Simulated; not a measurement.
# Is Os-Re stack of (100) layers a stable metal?, part 2 of 3

Question: is the lattice of Os-Re stack of (100) layers stable, and if so, what are its coupling constant and resistivity?

DFT PBEsol, scalar-relativistic, plane waves, PAW; PAW set soft_1.

So far: The starting structure; Rough relaxation.

### Step 3. Relaxing cell and atoms

The structure is brought to rest under this functional.

Input file input.yaml:

```yaml
crystal:
  lattice:
    - [2.7803297421, 0.0, 0.0]
    - [0.0, 2.7803297421, 0.0]
    - [0.0, 0.0, 27.6888403229]
  atoms:
    - { symbol: Os, position: [0.0, 0.0, 0.2062497394] }
    - { symbol: Re, position: [0.5, 0.5, 0.2612461849] }
  periodic: [true, true, false]
kpoints:
  mp_grid: { grid: [10, 10, 1] }
hamiltonian:
  xc: pbesol
  pseudopotentials: { kind: paw, paw: { folder: soft_1 }, xc_functional: pbe }
scf:
  occupations: { method: gaussian, width: 0.1 }
output:
  forces: true
  stress: true
  eigenvalues: true
  write_density: true
  write_potential: true
  elf: true
  volumetric_format: npy
relax:
  adjacent_minimum: "off"
  f_tol: 0.005
  max_steps: 80
  cell: { stress_2d_tol: 0.02 }
```

Launch:

```bash
dft run input.yaml --threads 4 --pin off --max-ram 20480MiB --backend cpu --events-out ev --progress --plain --runs-dir out
```

Numbers of over 12 decimals in the logs are rounded to 6 here.

The program printed:

```text
[the first part of the log is left out]
  E_xc         = -583.194409
  E_vxc        = -531.203323  (∫ρ·V_xc dr)
  E_paw        = -17492.260168  (= ΣΔE_a)
  E_vpaw       = -407.456733  (= ΣTr[D̂ρ^β])
  E_aug_tail   = 0.000510  (compensation charges beyond the density's cutoff)
  E_ewald      = 28810.694819
  E_core_change = 0.481324  (= ΣΔE_core)
  E_smearing   = -0.015865  (= −TS)
  E_closure    = -0.000000  (closes the sum)
  Σ components = -21987.016116   (vs F -21987.016116, Δ=0.00e0)
--- Forces (eV/Å), atoms counted from 1 ---
  atom   1  Os    -0.00000000     0.00000000     0.00073068
  atom   2  Re     0.00000000     0.00000000    -0.00073039
  max |Σ_I F_I| component: 2.94e-7 eV/Å
--- 2D stress c σ (N/m, compression-positive) ---
        0.003086      -0.000000       0.000000
       -0.000000       0.003086      -0.000000
        0.000000      -0.000000       0.000000
  P = ½ c Tr σ = 0.0031 N/m
--- Band table (eV; the first three rows and the last of 21) ---
[...]
--- Relaxed structure (5 steps of the walk, 5 accepted, 1 SCFs on fresh bases) ---
[...]
cell:  # Å, volume = 221.1155 Å³
    - [2.825903, 0, 0]
    - [0, 2.825903, 0.0]
    - [0, 0.0, 27.6888403229]
  atoms:
    - { symbol: Os, position: [0, 0, 0.207616] }
    - { symbol: Re, position: [0.5, 0.5, 0.259880] }
```

Elapsed: 22 s, on 4 threads of Arm Neoverse V1, shared host; peak memory 0.53 GiB.

Step by step:

```tsv
step	energy less that of the first step (eV)	largest force component (eV/Å)	volume (Å³)
1	0.0000	0.2315	214.04
2	-0.0267	0.4994	218.33
3	-0.0272	0.6139	223.11
4	-0.0372	0.0466	221.08
5	-0.0372	0.0001	221.12
6	-0.0378	0.0007	221.12
```

The log counts 1 steps on a newly chosen plane-wave basis, not all of them marked here; energy and pressure can jump at such steps.

```tsv
cell as run	before	after	change
a (Å)	2.780	2.826	+1.6 %
b (Å)	2.780	2.826	+1.6 %
```

The atoms that moved most (Å, along periodic axes as changes of fractional coordinates times the final cell, across vacuum about the mean position):

```tsv
atom	dx	dy	dz	length
Os1	0.000	0.000	0.038	0.038
Re2	0.000	0.000	-0.038	0.038
```

The relaxed structure:

```xyz
2
Lattice="2.8259 0.0000 0.0000 0.0000 2.8259 0.0000 0.0000 0.0000 27.6888" Properties=species:S:1:pos:R:3
Os    0.0000    0.0000    5.7487
Re    1.4130    1.4130    7.1958
```

Valence density in the ca plane at fractional y = 0.000, with atoms of Os within 0.2 Å of it. It is the smooth field of the valence electrons, not physical close to the nuclei.

Ten steps, logarithmic in the rise over the least value, from '0' (0.0 e/Å³) to '9' (8.4 e/Å³), each cell a mean:
```
00000000000025899863221100000000000000000000
00000000000013688753321100000000000000000000
00000000000012455443322100000000000000000000
00000000000012334333332100000000000000000000
00000000000012344443332100000000000000000000
00000000000013567543322100000000000000000000
00000000000024799853221100000000000000000000
00000000000125899964221100000000000000000000
```
Columns run along c (16.0 Å, from fractional 0.00 to 0.58 of the cell), rows up along a (2.8 Å). Atoms in or near the plane, at fractional coordinates: Os at (0.21, 0.00).

ELF in the ca plane at fractional y = 0.000, with atoms of Os within 0.2 Å of it. It is the smooth field of the valence electrons, not physical close to the nuclei.

Ten even steps from '0' (0.00) to '9' (0.60), each cell a mean:
```
00000000001225999955543332210000000000000000
00000000011234798766654433210000000000000000
00000000012345555456666653210000000000000000
00000000012356665556788754210000000000000000
00000000012345654456677654210000000000000000
00000000011234676556655543210000000000000000
00000000011224899866543332210000000000000000
00000000001125987855543332210000000000000000
```
Columns run along c (16.0 Å, from fractional 0.00 to 0.58 of the cell), rows up along a (2.8 Å). Atoms in or near the plane, at fractional coordinates: Os at (0.21, 0.00).

Electrostatic potential energy in the ca plane at fractional y = 0.000, with atoms of Os within 0.2 Å of it. With pseudopotentials it is smooth inside the atoms' cores, unlike the true potential.

Ten even steps from '0' (-60 eV) to '9' (0 eV), each cell a mean:
```
99999999999986100048999999999999999999999999
99999999999997410378999999999999999999999999
99999999999999866788899999999999999999999999
99999999999999988888899999999999999999999999
99999999999999887888899999999999999999999999
99999999999998633588999999999999999999999999
99999999999987200168999999999999999999999999
99999999999985000048999999999999999999999999
```
Columns run along c (16.0 Å, from fractional 0.00 to 0.58 of the cell; values clipped at the 3rd and 97th percentile), rows up along a (2.8 Å). Atoms in or near the plane, at fractional coordinates: Os at (0.21, 0.00).

The relaxation ends with a largest force component of 7.3e-4 eV/Å.

### Step 4. Relaxing tightly for phonons

Residual forces and stress shift phonon frequencies, so the cell is relaxed again, with tight thresholds and the mesh and smearing of this input.

input.yaml, the sections that differ from step 3:

```yaml
crystal:
  lattice:
    - [2.825902549, 0.0, 0.0]
    - [0.0, 2.825902549, 0.0]
    - [0.0, 0.0, 27.6888403229]
  atoms:
    - { symbol: Os, position: [0.0, 0.0, 0.2076162931] }
    - { symbol: Re, position: [0.5, 0.5, 0.2598796312] }
  periodic: [true, true, false]
scf:
  occupations: { method: methfessel_paxton, width: 0.2 }
relax:
  adjacent_minimum: "off"
  f_tol: 0.001
  max_steps: 60
  cell: { stress_2d_tol: 0.002 }
# kpoints, hamiltonian, output: as in step 3
```

The program printed:

```text
[the first part of the log is left out]
  E_xc         = -583.201398
  E_vxc        = -531.212467  (∫ρ·V_xc dr)
  E_paw        = -17492.260228  (= ΣΔE_a)
  E_vpaw       = -407.456850  (= ΣTr[D̂ρ^β])
  E_aug_tail   = 0.000510  (compensation charges beyond the density's cutoff)
  E_ewald      = 28811.542660
  E_core_change = 0.481324  (= ΣΔE_core)
  E_smearing   = -0.003705  (= −TS)
  E_closure    = 0.000000  (closes the sum)
  Σ components = -21987.011227   (vs F -21987.011227, Δ=0.00e0)
--- Forces (eV/Å), atoms counted from 1 ---
  atom   1  Os    -0.00000000     0.00000000    -0.00003870
  atom   2  Re     0.00000000    -0.00000000     0.00003871
  max |Σ_I F_I| component: 9.64e-9 eV/Å
--- 2D stress c σ (N/m, compression-positive) ---
        0.000692      -0.000000      -0.000000
       -0.000000       0.000692       0.000000
       -0.000000       0.000000       0.000000
  P = ½ c Tr σ = 0.0007 N/m
--- Band table (eV; the first three rows and the last of 21) ---
[...]
--- Relaxed structure (3 steps of the walk, 2 accepted, 1 SCFs on fresh bases) ---
[...]
cell:  # Å, volume = 221.1135 Å³
    - [2.825890, 0.0, 0]
    - [0.0, 2.825890, 0.0]
    - [0, 0.0, 27.6888403229]
  atoms:
    - { symbol: Os, position: [0, 0.0, 0.207621] }
    - { symbol: Re, position: [0.5, 0.5, 0.259875] }
```

Run time: 16 s. Hardware: 4 threads; peak memory 0.53 GiB; 59 s of CPU time.

Little changed from the start: no atom moved by 0.005 Å and no cell edge by 0.1 %.

ELF in the ca plane at fractional y = 0.000, with atoms of Os within 0.2 Å of it. It is the smooth field of the valence electrons, not physical close to the nuclei.

Ten even steps from '0' (0.00) to '9' (0.60), each cell a mean:
```
00000000001225999955543332210000000000000000
00000000011234798766654433210000000000000000
00000000012345555456666653210000000000000000
00000000012356665556788754210000000000000000
00000000012345654456677654210000000000000000
00000000011234676556655543210000000000000000
00000000011224899866543332210000000000000000
00000000001125987855543332210000000000000000
```
Columns run along c (16.0 Å, from fractional 0.00 to 0.58 of the cell), rows up along a (2.8 Å). Atoms in or near the plane, at fractional coordinates: Os at (0.21, 0.00).

Electrostatic potential energy in the ca plane at fractional y = 0.000, with atoms of Os within 0.2 Å of it. With pseudopotentials it is smooth inside the atoms' cores, unlike the true potential.

Ten even steps from '0' (-60 eV) to '9' (0 eV), each cell a mean:
```
99999999999986100048999999999999999999999999
99999999999997410378999999999999999999999999
99999999999999866788899999999999999999999999
99999999999999988888899999999999999999999999
99999999999999887888899999999999999999999999
99999999999998633588999999999999999999999999
99999999999987200168999999999999999999999999
99999999999985000048999999999999999999999999
```
Columns run along c (16.0 Å, from fractional 0.00 to 0.58 of the cell; values clipped at the 3rd and 97th percentile), rows up along a (2.8 Å). Atoms in or near the plane, at fractional coordinates: Os at (0.21, 0.00).

Valence density in the ca plane at fractional y = 0.000, with atoms of Os within 0.2 Å of it. It is the smooth field of the valence electrons, not physical close to the nuclei.

Values in e/Å³, 5 rows by 16 columns, each cell a mean:
```
0.0 0.0 0.0 0.0 0.2 4.6 3.1 0.2 0.1 0.0 0.0 0.0 0.0 0.0 0.0 0.0
0.0 0.0 0.0 0.0 0.1 0.9 0.7 0.3 0.1 0.0 0.0 0.0 0.0 0.0 0.0 0.0
0.0 0.0 0.0 0.0 0.1 0.4 0.4 0.4 0.1 0.0 0.0 0.0 0.0 0.0 0.0 0.0
0.0 0.0 0.0 0.0 0.1 1.8 1.3 0.3 0.1 0.0 0.0 0.0 0.0 0.0 0.0 0.0
0.0 0.0 0.0 0.0 0.2 5.7 3.8 0.2 0.1 0.0 0.0 0.0 0.0 0.0 0.0 0.0
```
Columns run along c (16.0 Å, from fractional 0.00 to 0.58 of the cell), rows up along a (2.8 Å). Atoms in or near the plane, at fractional coordinates: Os at (0.21, 0.00).

### Step 5. Phonons: q 2×2×1, k 6×6×1

Before any scattering is computed, the phonons show whether the structure is a minimum.

input.yaml, the sections that differ from step 4:

```yaml
crystal:
  lattice:
    - [2.8258898375, 0.0, 0.0]
    - [0.0, 2.8258898375, 0.0]
    - [0.0, 0.0, 27.6888403229]
  atoms:
    - { symbol: Os, position: [0.0, 0.0, 0.2076205383] }
    - { symbol: Re, position: [0.5, 0.5, 0.259875386] }
  periodic: [true, true, false]
kpoints:
  mp_grid: { grid: [6, 6, 1] }
output:
  eigenvalues: true
phonons:
  method: dfpt
  qmesh: [2, 2, 1]
  temperatures: { t_max: 1000, t_step: 50 }
  qpath:
    path: [[0.0, 0.0, 0.0], [0.0, 0.5, 0.0], [0.5, 0.5, 0.0], [0.0, 0.0, 0.0]]
    npoints: 10
# hamiltonian, scf: as in step 4
# relax: removed
```

The program printed:

```text
[...]
Crystal: 2 atoms, lattice volume = 221.113 Å³
Basis set: ecut = 420 eV, 4353 PW (Γ), exchange–correlation on 40×40×384 points (8 copies of the dense FFT grid, shifted against one another)
Bands: 20, of which v1, the nominal top of the filled ones, is band 16 counted from 1 (15 counted from 0)
Symmetry: 8 space group operations
k-points: 10 of 36
[...]
SCF iter   1: F=—  HF=-21988.496108 eV  |F-HF|=—  |Δ(HF+E_count)|=         —  Δρ=2.96e-2  dr2=5.91e0  ethr=3.10e-3  ⟨swp⟩=12.3  Hψ=1724  notcnv=0
[...]
SCF iter  15: F=-21987.024617 eV  HF=-21987.024617 eV  |F-HF|=1.82e-11  |Δ(HF+E_count)|=  1.60e-10  S|Δr|=    0.00e0  Δρ=2.22e-8  dr2=2.67e-12  ethr=1.00e-12  ⟨swp⟩=16.1  Hψ=1675  notcnv=0
SCF 1 converged in 15 iterations: F = -21987.024617 eV  dr2 = 2.67e-12
[...]
phonons: the bands overlap, so this run is a metal and interpolates without the dipole-dipole term. If the crystal is really an insulator or semiconductor, its LO-TO splitting is missing
NSCF: frozen V_eff on 10 k-points
[...]
DFPT response loops at q = (0, 0, 0) (fractional): preconditioner auto → none (partly filled bands, converged f_vac=0.778); β = 0.50; Broyden in place of MSR1
[...]
SCF converged after 15 iterations
Stability not checked: this state was not tested for a lower state beside it, because cold or Methfessel-Paxton smearing, or corrected tetrahedra, fill the levels in a way that the test cannot read (fill_not_monotonic; see scf.lower_state_search)
Free energy (F): -21987.024617 eV
[...]
Internal energy: -21987.011651 eV  (E = F + TS)
E sigma→0 (E₀):  -21987.021375 eV
Entropy (-TS):   -0.012966 eV (-6.483 meV/atom)
Fermi energy:    -5.077529 eV
[...]
--- Band table (eV; the first three rows and the last of 10) ---
  k-point 0: bands = [... 12 lower, -7.1677, -6.9425, -6.5157, -6.0608, -5.4662, -3.2397, -3.2397, -1.8420]
  k-point 1: bands = [... 12 lower, -7.3702, -7.0568, -6.9501, -5.4956, -5.3542, -3.7118, -2.4888, -2.2500]
  k-point 2: bands = [... 12 lower, -7.9310, -7.8526, -7.1437, -4.9292, -4.0419, -3.5273, -2.4826, -1.8593]
  k-point 9: bands = [... 12 lower, -5.3601, -5.3601, -4.2102, -3.3559, -2.8533, -1.3715, -0.8973, -0.8973]
--- Phonons (Γ-DFPT): 4 representative perturbations + reference (Σ response iterations 18) ---
  ASR residual: 1.564e-4 → 0.000e0 eV/Å²; symmetrization residual: 1.697e-5 eV/Å²
  ASR residual per site (eV/Å²): 1.56e-4 6.27e-5
  Γ frequencies (cm⁻¹): 0.00 0.00 0.00 172.73 222.66 222.66
--- Phonons (arbitrary-q DFPT): 3 irreducible q on the 2×2×1 mesh ---
  q = [0.0000, 0.0000, 0.0000] (star 1, of the zone-centre solve; hermiticity 1.98e-6, symmetrization 8.68e-13): -0.00 0.00 0.00 172.73 222.66 222.66
  q = [0.0000, -0.5000, 0.0000] (star 2, 6 solved perturbations on 16 of 36 k-point pairs; hermiticity 2.04e-6, symmetrization 6.61e-9): 87.32 88.99 138.20 140.14 229.46 229.62
  q = [-0.5000, -0.5000, 0.0000] (star 1, 4 solved perturbations in 52 linear systems a pass and spin channel, the states on 16 of 36 k-point pairs; hermiticity 1.14e-6, symmetrization 7.12e-9): 124.95 124.95 178.32 196.52 214.10 214.10
  sum rule: each row above includes the acoustic sum rule's correction from the zone centre's row sums; it moved no ω² by more than (0.47 cm⁻¹)²
  mesh force constants: q→R imaginary residual 2.50e-17; ASR residual 1.564e-4 → 0.000e0 eV/Å²; symmetrization residual 5.329e-15 eV/Å²
  interpolated dispersion: 31 rows × 6 modes
  density of states and harmonic sums: on the 22×22×1 q-mesh, interpolated from the force constants of a 2×2×1 supercell (no non-analytic term)
  largest difference from the sums on the solved wave vectors: F 1.86e-1 eV, S 2.50e-4 and C_V 6.41e-5 eV/K
  zero-point energy: 0.055853 eV/cell   skipped modes (ω ≤ 0): 3   left out of the sums: 1.03e-3 of the cell's modes: C_V's classical limit lies that fraction below 3 k_B per atom; for a crystal, a wire or a layer, F and S can be off by more, and a phonons.interpolated_qmesh denser along its periods is the remedy for the sampling
```

Wall time 38 s (4 threads); peak memory 0.78 GiB; 2.4 min of CPU time.

Numbers from this step:

```
zero point energy                                                              : 0.05585 eV/cell
share of imaginary modes in the plain interpolation between solved wavevectors : 0
highest frequency, solved or plainly interpolated                              : 231.2 cm⁻¹
```

Solved on the 2×2×1 mesh alone; all other wavevectors are interpolated. Phonon branches along the path, in cm⁻¹:

```tsv
point	branch 1	branch 2	branch 3	branch 4	branch 5	branch 6
Γ	0	0	0	173	223	223
halfway	48	67	72	199	202	228
X	87	89	138	140	230	230
halfway	101	110	165	166	221	225
M	125	125	178	196	214	214
halfway	82	92	106	206	212	216
Γ	0	0	0	173	223	223
```

The phonon branches as a text plot (rows in cm⁻¹):

```
    226 |***************************                          ***
    217 |  ****     *            *****************************
    207 |      *  **                                *****
    197 |      ***                     ******   ****     **
    188 |    **   **                  *      ***           ***
    178 | ***       *             ***********                 **
    169 |*           **          ***         ***                *
    159 |                      **
    149 |              **   ***                 **
    140 |                ***
    130 |                                         **
    120 |              **           ************
    111 |            **          *****          **
    101 |                     ****                *****
     92 |           *************                 *****
     82 |         ***  **                           *****
     72 |       **  ***
     63 |      *****                                   ****
     53 |      ***                                       **
     43 |    **                                            ***
     34 |  **  *                                           ***
     24 |  ****                                               **
     14 | ***                                                 **
      5 |**                                                     *
         Γ               X               M                      Γ
```

Lowest modes at the softest wavevector of the mesh. The modes at q = (0.000, 0.500, 0.000) (shares of kinetic energy by element, %):

```tsv
mode	frequency (cm⁻¹)	Os %	Re %
1	87.3	49	51
2	89.0	43	57
3	138.2	100	0
4	140.1	0	100
5	229.5	57	43
6	229.6	51	49
```

Displacements in mode 1 (87.3 cm⁻¹), the largest set to 1, in the home cell:
```
Os1 0.00 0.00 0.96
Re2 0.00 1.00 0.00
```

Displacements in mode 6 (229.6 cm⁻¹), the largest set to 1, in the home cell:
```
Os1  0.00  0.00  1.00
Re2  0.00 -0.98  0.00
```

The modes has structure finer than the step of the table below, so its rows give means over 5 cm⁻¹, whole bins alone (the curve runs from -10 to 248 cm⁻¹). Peaks (cm⁻¹: height): Os 89.0: 0.0272, 176.7: 0.0181, 220.6: 0.0585; Re 89.0: 0.0297, 191.3: 0.0184, 220.6: 0.0567.

Phonopy on the run's constants, 19x19x1 mesh, Gaussian sigma 2.0 cm⁻¹. Table of modes by wavenumber; means over each step; values in 1/cm⁻¹/cell:

```tsv
wavenumber (cm⁻¹)	Os	Re
-5	1.1e-4	1.1e-4
0	6.3e-4	6.1e-4
5	5.6e-4	5.4e-4
10	0.00110	0.00107
15	0.00322	0.00316
20	0.00288	0.00285
25	0.00349	0.00346
30	0.00463	0.00461
35	0.00487	0.00491
40	0.00580	0.00589
45	0.00586	0.00592
50	0.00754	0.00780
55	0.00696	0.00717
60	0.00953	0.00987
65	0.00907	0.00959
70	0.0108	0.0114
75	0.0139	0.0147
80	0.0135	0.0145
85	0.0206	0.0222
90	0.0258	0.0283
95	0.0195	0.0217
100	0.0179	0.0196
105	0.0153	0.0169
110	0.0134	0.0150
115	0.0136	0.0151
120	0.0116	0.0130
125	0.00813	0.00898
130	0.00456	0.00442
135	0.00532	0.00499
140	0.00490	0.00499
145	0.00455	0.00509
150	0.00683	0.00713
155	0.00465	0.00455
160	0.00798	0.00720
165	0.00777	0.00644
170	0.00917	0.00641
175	0.0158	0.00981
180	0.0130	0.00994
185	0.0113	0.0132
190	0.0134	0.0176
195	0.0146	0.0177
200	0.0137	0.0135
205	0.0149	0.0142
210	0.0175	0.0165
215	0.0410	0.0384
220	0.0562	0.0541
225	0.0508	0.0470
230	0.0287	0.0251
235	0.00324	0.00280
240	1.2e-5	1.1e-5
245	0	0
```

No LO-TO term; unit eigenvectors of the mass-weighted matrix. The modes at Γ (shares of kinetic energy by element, %):

```tsv
mode	frequency (cm⁻¹)	symmetry	Os %	Re %
1	0.0	unnamed	51	49
2	0.0	unnamed	51	49
3	0.0	unnamed	51	49
4	172.7	A1	49	51
5	222.7	E	49	51
6	222.7	E	49	51
```

Displacements in mode 4 (172.7 cm⁻¹), the largest set to 1:
```
Os1  0.00  0.00 -0.98
Re2  0.00  0.00  1.00
```

Displacements in mode 5 (222.7 cm⁻¹), the largest set to 1:
```
Os1 -0.98  0.00  0.00
Re2  1.00  0.00  0.00
```

Among the solved wavevectors the lowest mode, translations apart, is 87.3 cm⁻¹, so these are real on this k mesh.

(Part 2 of 3 ends here.)

[Logs are printed without paths, hosts, clocks, repeated set-up lines and the standing remarks that a program may print on its own settings, such as how far it seeks lower states.]

[Hosts, paths, dates, database ids (printed as entryN), source tags and the programs' standing remarks are cut or masked in the printed files.]
